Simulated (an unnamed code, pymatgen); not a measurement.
# MgMn2Si2: calculated diffraction lines

Space group P-3m1 (no. 164), a = 3.9132 Å, c = 6.1876 Å.

| site | atom | x | y | z |
| --- | --- | --- | --- | --- |
| 2d | Mn | 2/3 | 1/3 | 0.3562 |
| 2d | Si | 2/3 | 1/3 | 0.7371 |
| 1a | Mg | 0 | 0 | 0 |

A made-up structure: cell and coordinates come from a PBE relaxation of a made-up starting structure.

Predict the lines for Cu Kα1 X-rays, λ = 1.54056 Å, 0° to 70° (all lines), with isotropic B of 1.19 Å² (Mn), 1.51 Å² (Si) and 1.31 Å² (Mg).

```csv
2θ (°),d (Å),I,hkl
14.302,6.1876,48.6,001
26.275,3.3890,48.7,100
28.834,3.0938,11.7,002
30.039,2.9723,88.5,101
39.403,2.2849,100.0,012
43.858,2.0625,19.6,003
46.367,1.9566,91.7,110
48.773,1.8656,9.4,111
51.849,1.7619,28.6,013
54.076,1.6945,4.8,200
55.524,1.6537,8.0,112
56.240,1.6343,11.5,021
59.729,1.5469,0.1,004
62.436,1.4862,19.7,202
65.727,1.4195,27.1,113
66.373,1.4072,4.1,104
```

The strongest lines are 012 at 39.40°, 110 at 46.37° and 101 at 30.04°. Calculated with pymatgen: kinematic powder X-ray diffraction, neutral independent atoms without anomalous dispersion, Lorentz-polarisation factor of an unpolarised beam without monochromator. In this Laue class inequivalent planes fall at the same angle; a line is named by one strong member, which may differ between radiations.

Intensity goes as |F|² × multiplicity × Lorentz-polarisation factor, with F = Σ f exp(−B s²) × Σ exp 2πi(hx + ky + lz) over the elements, s = sin θ/λ (f in electrons):

| hkl | s (Å⁻¹) | Mn: f·T × phase sum | Si: f·T × phase sum | Mg: f·T × phase sum | abs F | m | LP | I |
| --- | --- | --- | --- | --- | --- | --- | --- | --- |
| 012 | 0.219 | 17.36 × (1.92) | 8.69 × (0.71) | 7.96 × (1.00) | 47.4 | 6 | 14.9 | 100.0 |
| 110 | 0.256 | 15.87 × (2.00) | 7.94 × (2.00) | 7.33 × (1.00) | 55.0 | 6 | 10.4 | 93.3 |
| 202 | 0.336 | 12.87 × (1.92) | 6.59 × (0.71) | 6.04 × (1.00) | 35.4 | 6 | 5.3 | 19.7 |

For 012, |F| is 79 % of what all atoms in phase would give; for 202 it is 79 %.

What the underlying runs cost (MgMn2Si2), all on 4 threads of Arm Neoverse V2, shared host:

| program | run | level | atoms | k-mesh | cutoff | wall time |
| --- | --- | --- | --- | --- | --- | --- |
| pymatgen | X-ray powder pattern | – | – | – | – | 1.4 s |
| unnamed code | cell relaxation | PBE, spin-polarised | 5 | 8×8×4 | 420 eV | 23 s |

[Logs are printed without paths, hosts, clocks, repeated set-up lines and the standing remarks that a program may print on its own settings, such as how far it seeks lower states.]

[A formula made up here can match a known compound.]
